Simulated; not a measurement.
# IF (built on the sites of a database entry of BrCl), mode at Γ of 28.2i cm⁻¹, pattern of space group no. 11: energy from the parent against largest atomic shift, fitted and tested on a withheld row

System: IF (built on the sites of a database entry of BrCl), mode at Γ of 28.2i cm⁻¹, pattern of space group no. 11, 2 I and 2 F in the cell. Cell as run: a = 4.388, b = 4.388, c = 7.569 Å, angles 90.0, 90.0, 53.6°, 4 atoms. From the study “What IF (built on the sites of a database entry of BrCl) distorts into”.

Method: DFT PBEsol, scalar-relativistic, plane waves, norm-conserving pseudopotentials. Settings shared by all rows: cutoff 1142.88 eV, 8×8×4 k-mesh. How so shallow a well moves with the k mesh was not tested. Each path keeps the symmetry of its pattern, so a lower phase may lie along a pattern not tried. Molecules or layers are held here by dispersion, which a functional without a dispersion term lacks, so the volume and the soft modes are poorly fixed (LDA binds such crystals far too tightly, GGAs too loosely). Spin-orbit coupling is left out, which can matter for the heavy elements here. The starting cell was built on a prototype and not taken from a measurement, so the phase need not exist.

Results; the value marked ? is withheld:

| largest atomic shift (Å) | energy from the parent (meV/atom) |
| --- | --- |
| 0 | 0.000 |
| 0.04 | -0.021 |
| 0.08 | -0.076 |
| 0.14 | -0.152 |
| 0.22 | 0.051 |
| 0.32 | 1.734 |
| 0.45 | ? |

Fit the rows given and predict the energy from the parent at largest atomic shift = 0.45 Å.

**Law.** Measured from the parent, where it is zero, the energy is expanded in even powers of the amplitude, as for a mode whose two signs are alike. In symbols, E = c2 u² + c4 u⁴ + c6 u⁶, with energy from the parent in meV/atom.

**Fit.** Least squares on 5 rows gives c2 = -13.8806, c4 = 315.4 and c6 = -141.403.

| largest atomic shift (Å) | computed | fit | computed − fit |
| --- | --- | --- | --- |
| 0.04 | -0.021 | -0.0214 | 0.0004 |
| 0.08 | -0.076 | -0.0760 | 0.0000 |
| 0.14 | -0.152 | -0.1520 | 0.0000 |
| 0.22 | 0.051 | 0.0510 | 0.0000 |
| 0.32 | 1.734 | 1.7340 | 0.0000 |

The quadratic term is negative, so the parent is unstable along this mode; the fit's minimum lies at u = 0.149 Å, 0.154 meV/atom down.

**Prediction.** At largest atomic shift = 0.45 Å the law predicts 8.9484 meV/atom. The computed value is 8.930 meV/atom, 0.0184 below the prediction (0.2 % of it). The row lies beyond the fitted rows, so this is an extrapolation. The miss is 100 times the rms residual of the fit, 0.0002.

Wall times in the study that this comes from, which may hold more runs than are used here (IF, cutoff 1142.9 eV), all on 8 threads of Arm Neoverse V2, shared host:

| run | level | atoms | k-mesh | q-mesh | runs | wall time |
| --- | --- | --- | --- | --- | --- | --- |
| SCF | PBEsol | 4 | 4×4×2 | – | 1 | 2.3 s |
| cell relaxation | PBEsol | 4 | 6×6×4 | – | 1 | 50 s |
| cell relaxation | PBEsol | 4 | 8×8×4 | – | 2 | 28 to 78 s each |
| SCF | PBEsol, spin-orbit | 4 | 8×8×4 | – | 1 | 14 s |
| DFPT phonons | PBEsol | 4 | 8×8×4 | – | 1 | 3 min |
| DFPT phonons | PBEsol | 4 | 8×8×4 | 2×2×1 | 1 | 3.3 min |
| SCF | PBEsol | 8 | 8×4×4 | – | 8 | 16 to 19 s each |
| cell relaxation | PBEsol | 8 | 8×4×4 | – | 2 | 34 s to 3.7 min each |
| SCF | PBEsol | 4 | 8×8×4 | – | 7 | 7.1 to 17 s each |

[Hosts, paths, dates, database ids (printed as entryN), source tags and the programs' standing remarks are cut or masked in the printed files.]
